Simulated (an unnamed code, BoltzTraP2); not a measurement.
# Band extrema and thermoelectric coefficients of Ag3TeF (invented, antiperovskite type), part 2 of 4

Aim: where do the bands of Ag3TeF (invented, antiperovskite type) have their extrema, how heavy are electrons and holes, and what Seebeck coefficient follows?

unnamed code; DFT PBEsol, scalar-relativistic, plane waves, PAW.

So far, gap on the ground-state mesh (eV): step 3 (relaxing the structure, smearing width 0.1 eV) 1.48. The relaxed cell has a = 5.154 Å (conventional setting).

## Step 4: Relaxation, smearing width 0.02 eV

This relaxation starts from the cell in which the run before ended, with a plane-wave basis chosen for that cell.

input.yaml reads:

```yaml
crystal:
  lattice:
    - [5.1538550481, 0.0, 0.0]
    - [0.0, 5.1538550481, 0.0]
    - [0.0, 0.0, 5.1538550481]
  atoms:
    - { symbol: F, position: [0.0, 0.0, 0.0] }
    - { symbol: Te, position: [0.5, 0.5, 0.5] }
    - { symbol: Ag, position: [0.5, 0.5, 0.0] }
    - { symbol: Ag, position: [0.5, 0.0, 0.5] }
    - { symbol: Ag, position: [0.0, 0.5, 0.5] }
kpoints:
  mp_grid: { grid: [6, 6, 6] }
hamiltonian:
  xc: pbesol
scf:
  occupations: { method: gaussian, width: 0.02 }
output:
  forces: true
  stress: true
  eigenvalues: true
relax:
  adjacent_minimum: "off"
  f_tol: 0.005
  max_steps: 80
  cell: { stress_tol: 0.05 }
```

The run is started by

```sh
$ dft run input.yaml --threads 4 --pin off --max-ram 9216MiB --backend cpu --events-out ev --progress --plain --runs-dir out
```

Numbers of over 12 decimals in the logs are rounded to 6 here.

Log:

```text
[...]
Crystal: 5 atoms, lattice volume = 136.898 Å³
Basis set: ecut = 420 eV, 2721 PW (Γ), exchange–correlation on 72×72×72 points (8 copies of the dense FFT grid, shifted against one another)
Bands: 48, of which v1, the nominal top of the filled ones, is band 40 counted from 1 (39 counted from 0)
Symmetry: 48 space group operations
[...]
k-points: 20 of 216
[...]
--- Relaxed structure (1 steps of the walk, 1 accepted, 1 SCFs on fresh bases) ---
[...]
cell:  # Å, volume = 136.8978 Å³
    - [5.1538550481, 0.0, 0.0]
    - [0.0, 5.1538550481, 0.0]
    - [0.0, 0.0, 5.1538550481]
  atoms:
    - { symbol: F, position: [0.0, 0.0, 0.0] }
    - { symbol: Te, position: [0.5, 0.5, 0.5] }
    - { symbol: Ag, position: [0.5, 0.5, 0.0] }
    - { symbol: Ag, position: [0.5, 0.0, 0.5] }
    - { symbol: Ag, position: [0.0, 0.5, 0.5] }
[key lines of the parts left out:]
SCF converged after 7 iterations
Free energy (F): -30265.404977 eV
Fermi energy:    6.927861 eV
P = ⅓ Tr σ = -0.0050 GPa (-0.050 kbar)
```

It took 1.5 s on 4 threads of AMD EPYC 9R45, shared host; peak memory 0.59 GiB; 5.1 s of CPU time.

Little changed from the start: no atom moved by 0.005 Å and no cell edge by 0.1 %.

Numbers from this step:

```yaml
pressure: -0.004992 GPa
```

## Step 5: Tight relaxation

The runs that follow take small differences, which need a base closer to rest than an ordinary relaxation gives.

Changes to input.yaml since step 4:

```diff
@@ -16,3 +16,3 @@
 scf:
-  occupations: { method: gaussian, width: 0.02 }
+  occupations: { method: fixed }
 output:
@@ -23,4 +23,4 @@
   adjacent_minimum: "off"
-  f_tol: 0.005
-  max_steps: 80
-  cell: { stress_tol: 0.05 }
+  f_tol: 0.001
+  max_steps: 60
+  cell: { stress_tol: 0.01 }
```

Log:

```text
[...]
Crystal: 5 atoms, lattice volume = 136.898 Å³
Basis set: ecut = 420 eV, 2721 PW (Γ), exchange–correlation on 72×72×72 points (8 copies of the dense FFT grid, shifted against one another)
Bands: 48, of which v1, the nominal top of the filled ones, is band 40 counted from 1 (39 counted from 0)
Symmetry: 48 space group operations
[...]
k-points: 20 of 216
[...]
--- Relaxed structure (1 steps of the walk, 1 accepted, 1 SCFs on fresh bases) ---
[...]
cell:  # Å, volume = 136.8978 Å³
    - [5.1538550481, 0.0, 0.0]
    - [0.0, 5.1538550481, 0.0]
    - [0.0, 0.0, 5.1538550481]
  atoms:
    - { symbol: F, position: [0.0, 0.0, 0.0] }
    - { symbol: Te, position: [0.5, 0.5, 0.5] }
    - { symbol: Ag, position: [0.5, 0.5, 0.0] }
    - { symbol: Ag, position: [0.5, 0.0, 0.5] }
    - { symbol: Ag, position: [0.0, 0.5, 0.5] }
[key lines of the parts left out:]
SCF converged after 7 iterations
Free energy (F): -30265.404977 eV
Fermi energy:    6.186472 eV
P = ⅓ Tr σ = -0.0050 GPa (-0.050 kbar)
```

Run time: 1.5 s. Hardware: 4 threads; peak memory 0.59 GiB.

Little changed from the start: no atom moved by 0.005 Å and no cell edge by 0.1 %.

## Step 6: Bands over the whole zone

A mesh of 10×10×10 points at fixed density shows where the extrema lie and feeds the interpolation.

input.yaml, the sections that differ from step 5:

```yaml
kpoints:
  mp_grid: { grid: [6, 6, 6] }
  band_path:
    path:
      - [[0.0, 0.0, 0.0], [0.0, 0.5, 0.0], [0.5, 0.5, 0.0], [0.0, 0.0, 0.0], [0.5, 0.5, 0.5], [0.0, 0.5, 0.0]]
      - [[0.5, 0.5, 0.5], [0.5, 0.5, 0.0]]
    npoints: 8
scf:
  occupations: { method: gaussian, width: 0.01 }
  n_extra_bands: 11
output:
  eigenvalues: true
  boltztrap: { nscf_kmesh: [10, 10, 10] }
checkpoint:
  read: start.run
  write: ck
  compress: false
  write_wavefunctions: false
  write_every: 100000
# crystal, hamiltonian: as in step 5
# relax: removed
```

Log:

```text
Warning: checkpoint.read: basis.xc_grid differs: saved 2, current 1 (points along each axis for each point of the dense box; where the key is left out runs that use forces, runs that use the stress, dielectric runs by a finite field, finite-displacement phonons, runs of phonons.displacement_patterns under a GGA or a meta-GGA, phonons by method: dfpt, dielectric runs by the response, runs on support functions, runs on [...]
[...]
Crystal: 5 atoms, lattice volume = 136.898 Å³
Basis set: ecut = 420 eV, 2721 PW (Γ)
Bands: 51, of which v1, the nominal top of the filled ones, is band 40 counted from 1 (39 counted from 0)
Symmetry: 48 space group operations
[...]
k-points: 20 of 216
[...]
SCF iter   3: F=-30265.405040 eV  HF=-30265.405040 eV  |F-HF|=1.38e-9  |Δ(HF+E_count)|=  1.96e-10  Δρ=4.33e-7  dr2=2.98e-10  ethr=2.44e-12  ⟨swp⟩=1.0  Hψ=2580  notcnv=0
SCF 1 converged in 3 iterations: F = -30265.405040 eV  dr2 = 2.98e-10
[...]
NSCF: frozen V_eff on 50 k-points
[...]
SCF converged after 3 iterations
Free energy (F): -30265.405040 eV
[...]
Internal energy: -30265.405040 eV  (E = F + TS)
E sigma→0 (E₀):  -30265.405040 eV
Fermi energy:    6.927728 eV
[...]
--- Band table (eV; the first three rows and the last of 20) ---
  k-point 0: bands = [... 36 lower, 3.3384, 5.9792, 5.9792, 5.9792, 7.6688, 8.3465, 8.3465, 13.1980, ... 7 higher]
  k-point 1: bands = [... 36 lower, 3.7202, 5.9209, 5.9852, 5.9852, 7.9404, 8.3889, 8.9309, 12.8546, ... 7 higher]
  k-point 2: bands = [... 36 lower, 4.2167, 5.8250, 5.9910, 5.9910, 8.0692, 8.4846, 10.6899, 12.1004, ... 7 higher]
  k-point 19: bands = [... 36 lower, 5.2822, 5.7061, 5.7061, 5.7061, 9.0781, 9.0781, 9.0781, 13.6140, ... 7 higher]
```

The job ended after 2.2 s (4 threads; peak memory 0.59 GiB; 8.2 s of CPU time).

Electronic bands along the path, in eV, zero at the Fermi level of the run; v1 is the highest filled band, c1 the lowest empty one:

```
    point     v4     v3     v2     v1    c1    c2    c3    c4
        Γ  -3.59  -0.95  -0.95  -0.95  0.74  1.42  1.42  6.27
  halfway  -2.94  -1.06  -0.94  -0.94  1.10  1.51  2.82  5.53
        X  -2.50  -1.15  -0.94  -0.94  1.18  1.61  4.68  4.85
  halfway  -2.14  -0.91  -0.89  -0.85  1.25  2.63  3.07  4.80
        M  -1.80  -0.88  -0.74  -0.74  1.11  1.52  4.76  4.76
  halfway  -2.52  -0.98  -0.92  -0.86  1.28  2.89  2.93  3.67
        Γ  -3.59  -0.95  -0.95  -0.95  0.74  1.42  1.42  6.27
  halfway  -2.25  -0.92  -0.92  -0.83  2.96  2.96  3.03  3.59
        R  -1.65  -1.22  -1.22  -1.22  2.15  2.15  2.15  6.69
  halfway  -1.85  -1.06  -0.81  -0.81  2.76  2.89  3.02  3.07
        X  -2.50  -1.15  -0.94  -0.94  1.18  1.61  4.68  4.85
jump to R  -1.65  -1.22  -1.22  -1.22  2.15  2.15  2.15  6.69
  halfway  -1.71  -1.06  -0.87  -0.87  1.84  3.02  3.02  3.04
        M  -1.80  -0.88  -0.74  -0.74  1.11  1.52  4.76  4.76
```

The path shows an indirect gap of 1.48 eV (valence top at M, conduction bottom at Γ). The least direct gap is 1.69 eV.

## Step 7: Locating the extrema

An extremum need not lie on a mesh point. Small steps around each candidate give slope and curvature, and a Newton step moves towards the true extremum.

input.yaml, the sections that differ from step 6:

```yaml
kpoints:
  mp_grid: { grid: [6, 6, 6] }
output:
  eigenvalues: true
  eigenstates:
    kpoints:
      - [0.3, 0.3, 0.3]
      - [0.35, 0.3, 0.3]
      - [0.3, 0.35, 0.3]
      - [0.3, 0.3, 0.35]
      - [0.335355339, 0.335355339, 0.3]
      - [0.335355339, 0.264644661, 0.3]
      - [0.335355339, 0.3, 0.335355339]
      - [0.335355339, 0.3, 0.264644661]
      - [0.3, 0.335355339, 0.335355339]
      - [0.3, 0.335355339, 0.264644661]
      - [0.25, 0.3, 0.3]
      - [0.3, 0.25, 0.3]
      - [0.3, 0.3, 0.25]
      - [0.264644661, 0.264644661, 0.3]
      - [0.264644661, 0.335355339, 0.3]
      - [0.264644661, 0.3, 0.264644661]
      - [0.264644661, 0.3, 0.335355339]
      - [0.3, 0.264644661, 0.264644661]
      - [0.3, 0.264644661, 0.335355339]
# crystal, hamiltonian, scf, checkpoint: as in step 6
```

Log:

```text
[...]
Crystal: 5 atoms, lattice volume = 136.898 Å³
Basis set: ecut = 420 eV, 2721 PW (Γ)
Bands: 51, of which v1, the nominal top of the filled ones, is band 40 counted from 1 (39 counted from 0)
Symmetry: 48 space group operations
[...]
k-points: 20 of 216
[...]
SCF iter   3: F=-30265.405040 eV  HF=-30265.405040 eV  |F-HF|=1.38e-9  |Δ(HF+E_count)|=  1.96e-10  Δρ=4.33e-7  dr2=2.98e-10  ethr=2.44e-12  ⟨swp⟩=1.0  Hψ=2580  notcnv=0
SCF 1 converged in 3 iterations: F = -30265.405040 eV  dr2 = 2.98e-10
[...]
SCF converged after 3 iterations
Free energy (F): -30265.405040 eV
[...]
Internal energy: -30265.405040 eV  (E = F + TS)
E sigma→0 (E₀):  -30265.405040 eV
Fermi energy:    6.927728 eV
[...]
--- Band table (eV; the first three rows and the last of 20) ---
  k-point 0: bands = [... 36 lower, 3.3384, 5.9792, 5.9792, 5.9792, 7.6688, 8.3465, 8.3465, 13.1980, ... 7 higher]
  k-point 1: bands = [... 36 lower, 3.7202, 5.9209, 5.9852, 5.9852, 7.9404, 8.3889, 8.9309, 12.8546, ... 7 higher]
  k-point 2: bands = [... 36 lower, 4.2167, 5.8250, 5.9910, 5.9910, 8.0692, 8.4846, 10.6899, 12.1004, ... 7 higher]
  k-point 19: bands = [... 36 lower, 5.2822, 5.7061, 5.7061, 5.7061, 9.0781, 9.0781, 9.0781, 13.6140, ... 7 higher]
```

Wall time 1 s (4 threads); peak memory 0.55 GiB.

## Step 8: Search between mesh points

input.yaml, the sections that differ from step 7:

```yaml
output:
  eigenvalues: true
  eigenstates:
    kpoints:
      - [0.312833886, 0.312833886, 0.312833886]
      - [0.329500552, 0.312833886, 0.312833886]
      - [0.312833886, 0.329500552, 0.312833886]
      - [0.312833886, 0.312833886, 0.329500552]
      - [0.324618999, 0.324618999, 0.312833886]
      - [0.324618999, 0.301048773, 0.312833886]
      - [0.324618999, 0.312833886, 0.324618999]
      - [0.324618999, 0.312833886, 0.301048773]
      - [0.312833886, 0.324618999, 0.324618999]
      - [0.312833886, 0.324618999, 0.301048773]
      - [0.296167219, 0.312833886, 0.312833886]
      - [0.312833886, 0.296167219, 0.312833886]
      - [0.312833886, 0.312833886, 0.296167219]
      - [0.301048773, 0.301048773, 0.312833886]
      - [0.301048773, 0.324618999, 0.312833886]
      - [0.301048773, 0.312833886, 0.301048773]
      - [0.301048773, 0.312833886, 0.324618999]
      - [0.312833886, 0.301048773, 0.301048773]
      - [0.312833886, 0.301048773, 0.324618999]
# crystal, kpoints, hamiltonian, scf, checkpoint: as in step 7
```

Log:

```text
[...]
Crystal: 5 atoms, lattice volume = 136.898 Å³
Basis set: ecut = 420 eV, 2721 PW (Γ)
Bands: 51, of which v1, the nominal top of the filled ones, is band 40 counted from 1 (39 counted from 0)
Symmetry: 48 space group operations
[...]
k-points: 20 of 216
[...]
--- Band table (eV; the first three rows and the last of 20) ---
  k-point 0: bands = [... 36 lower, 3.3384, 5.9792, 5.9792, 5.9792, 7.6688, 8.3465, 8.3465, 13.1980, ... 7 higher]
  k-point 1: bands = [... 36 lower, 3.7202, 5.9209, 5.9852, 5.9852, 7.9404, 8.3889, 8.9309, 12.8546, ... 7 higher]
  k-point 2: bands = [... 36 lower, 4.2167, 5.8250, 5.9910, 5.9910, 8.0692, 8.4846, 10.6899, 12.1004, ... 7 higher]
  k-point 19: bands = [... 36 lower, 5.2822, 5.7061, 5.7061, 5.7061, 9.0781, 9.0781, 9.0781, 13.6140, ... 7 higher]
[key lines of the parts left out:]
SCF converged after 3 iterations
Free energy (F): -30265.405040 eV
Fermi energy:    6.927728 eV
```

Wall time 0.97 s (4 threads); peak memory 0.53 GiB.

## Step 9: Effective masses

The curvature is taken from levels at small steps around each extremum, in 13 directions and at two step lengths.

input.yaml, the sections that differ from step 8:

```yaml
output:
  eigenvalues: true
  eigenstates:
    kpoints:
      - [0.0, 0.0, 0.0]
      - [0.006562092, 0.0, 0.0]
      - [0.0, 0.006562092, 0.0]
      - [0.0, 0.0, 0.006562092]
      - [0.0046401, 0.0046401, 0.0]
      - [0.0046401, -0.0046401, 0.0]
      - [0.0046401, 0.0, 0.0046401]
      - [0.0046401, 0.0, -0.0046401]
      [... 204 more points cut here ...]
# crystal, kpoints, hamiltonian, scf, checkpoint: as in step 8
```

Log:

```text
[...]
Crystal: 5 atoms, lattice volume = 136.898 Å³
Basis set: ecut = 420 eV, 2721 PW (Γ)
Bands: 51, of which v1, the nominal top of the filled ones, is band 40 counted from 1 (39 counted from 0)
Symmetry: 48 space group operations
[...]
k-points: 20 of 216
[...]
SCF iter   3: F=-30265.405040 eV  HF=-30265.405040 eV  |F-HF|=1.38e-9  |Δ(HF+E_count)|=  1.96e-10  Δρ=4.33e-7  dr2=2.98e-10  ethr=2.44e-12  ⟨swp⟩=1.0  Hψ=2580  notcnv=0
SCF 1 converged in 3 iterations: F = -30265.405040 eV  dr2 = 2.98e-10
[...]
SCF converged after 3 iterations
Free energy (F): -30265.405040 eV
[...]
Internal energy: -30265.405040 eV  (E = F + TS)
E sigma→0 (E₀):  -30265.405040 eV
Fermi energy:    6.927728 eV
[...]
--- Band table (eV; the first three rows and the last of 20) ---
  k-point 0: bands = [... 36 lower, 3.3384, 5.9792, 5.9792, 5.9792, 7.6688, 8.3465, 8.3465, 13.1980, ... 7 higher]
  k-point 1: bands = [... 36 lower, 3.7202, 5.9209, 5.9852, 5.9852, 7.9404, 8.3889, 8.9309, 12.8546, ... 7 higher]
  k-point 2: bands = [... 36 lower, 4.2167, 5.8250, 5.9910, 5.9910, 8.0692, 8.4846, 10.6899, 12.1004, ... 7 higher]
  k-point 19: bands = [... 36 lower, 5.2822, 5.7061, 5.7061, 5.7061, 9.0781, 9.0781, 9.0781, 13.6140, ... 7 higher]
```

Elapsed: 4.2 s, on 4 threads; peak memory 0.98 GiB; 16 s of CPU time.

Numbers from this step:

```yaml
gap: 1.482 eV
least_direct_gap_at_the_extrema: 1.690 eV
```

Principal masses from central differences at 0.008 and 0.03 1/Å; none where several bands meet, where no mass tensor could be fitted or where the gap at the point is too small for a parabola. Band extrema:

```
      band     point      k1      k2      k3  valleys in the zone  degeneracy  E - E_VBM (eV)  direct gap there (eV)  m1 (m_e)  m2 (m_e)  m3 (m_e)  DOS mass of one valley (m_e)  conductivity mass (m_e)  non-parabolicity (1/eV)
conduction         Γ       0       0       0                    1           1           1.482                   1.69     0.299     0.299     0.299                         0.299                    0.299                        -
conduction         M       0    -0.5    -0.5                    3           1           1.853                  1.853     0.152       1.9       1.9                          0.82                    0.394                        -
   valence         M       0    -0.5    -0.5                    3           2               0                  1.853         -         -         -                             -                        -                        -
   valence  Γ-R 0.62  0.3124  0.3124  0.3124                    8           1         -0.0485                  3.703      1.19      17.3      17.3                          7.08                     3.15                        -
```

Cartesian directions of the cell. Directional masses, by row:

```
      band     point  branch from the edge  offset from the edge (eV)  m along 100 (m_e)  m along 010 (m_e)  m along 001 (m_e)  m along 110 (m_e)  m along 101 (m_e)  m along 011 (m_e)  m along 111 (m_e)
conduction         Γ                     1                          0              0.299              0.299              0.299              0.299              0.299              0.299              0.299
conduction         M                     1                          0              0.152                1.9                1.9              0.282              0.282                1.9              0.394
   valence         M                     1                          0               3.14               3.74               3.74               3.44               3.44               4.98               4.16
   valence         M                     2                          0               3.14               1.17               1.17               1.73               1.73                1.1               1.42
   valence  Γ-R 0.62                     1                          0               3.12               3.12               3.12               1.75               1.75               1.75               1.18
```

The band alignment (eV, zero at the valence-band maximum):

```
                  energy (eV)
    conduction Γ         1.48
    conduction M         1.85
       valence M         0.00
       valence M         0.00
valence Γ-R 0.62        -0.05
```

The refined gap is 1.482 eV, within a few meV of the value on the ground-state mesh. Spin–orbit coupling is left out, and with these heavy atoms it can move the edges and change the masses.

[end of part 2 of 4]

[Launcher and loader lines and one remark on files are left out of these logs.]

[Logs are printed without paths, hosts, clocks, repeated set-up lines and the standing remarks that a program may print on its own settings, such as how far it seeks lower states.]

[Hosts, paths, dates, database ids (printed as entryN), source tags and the programs' standing remarks are cut or masked in the printed files.]
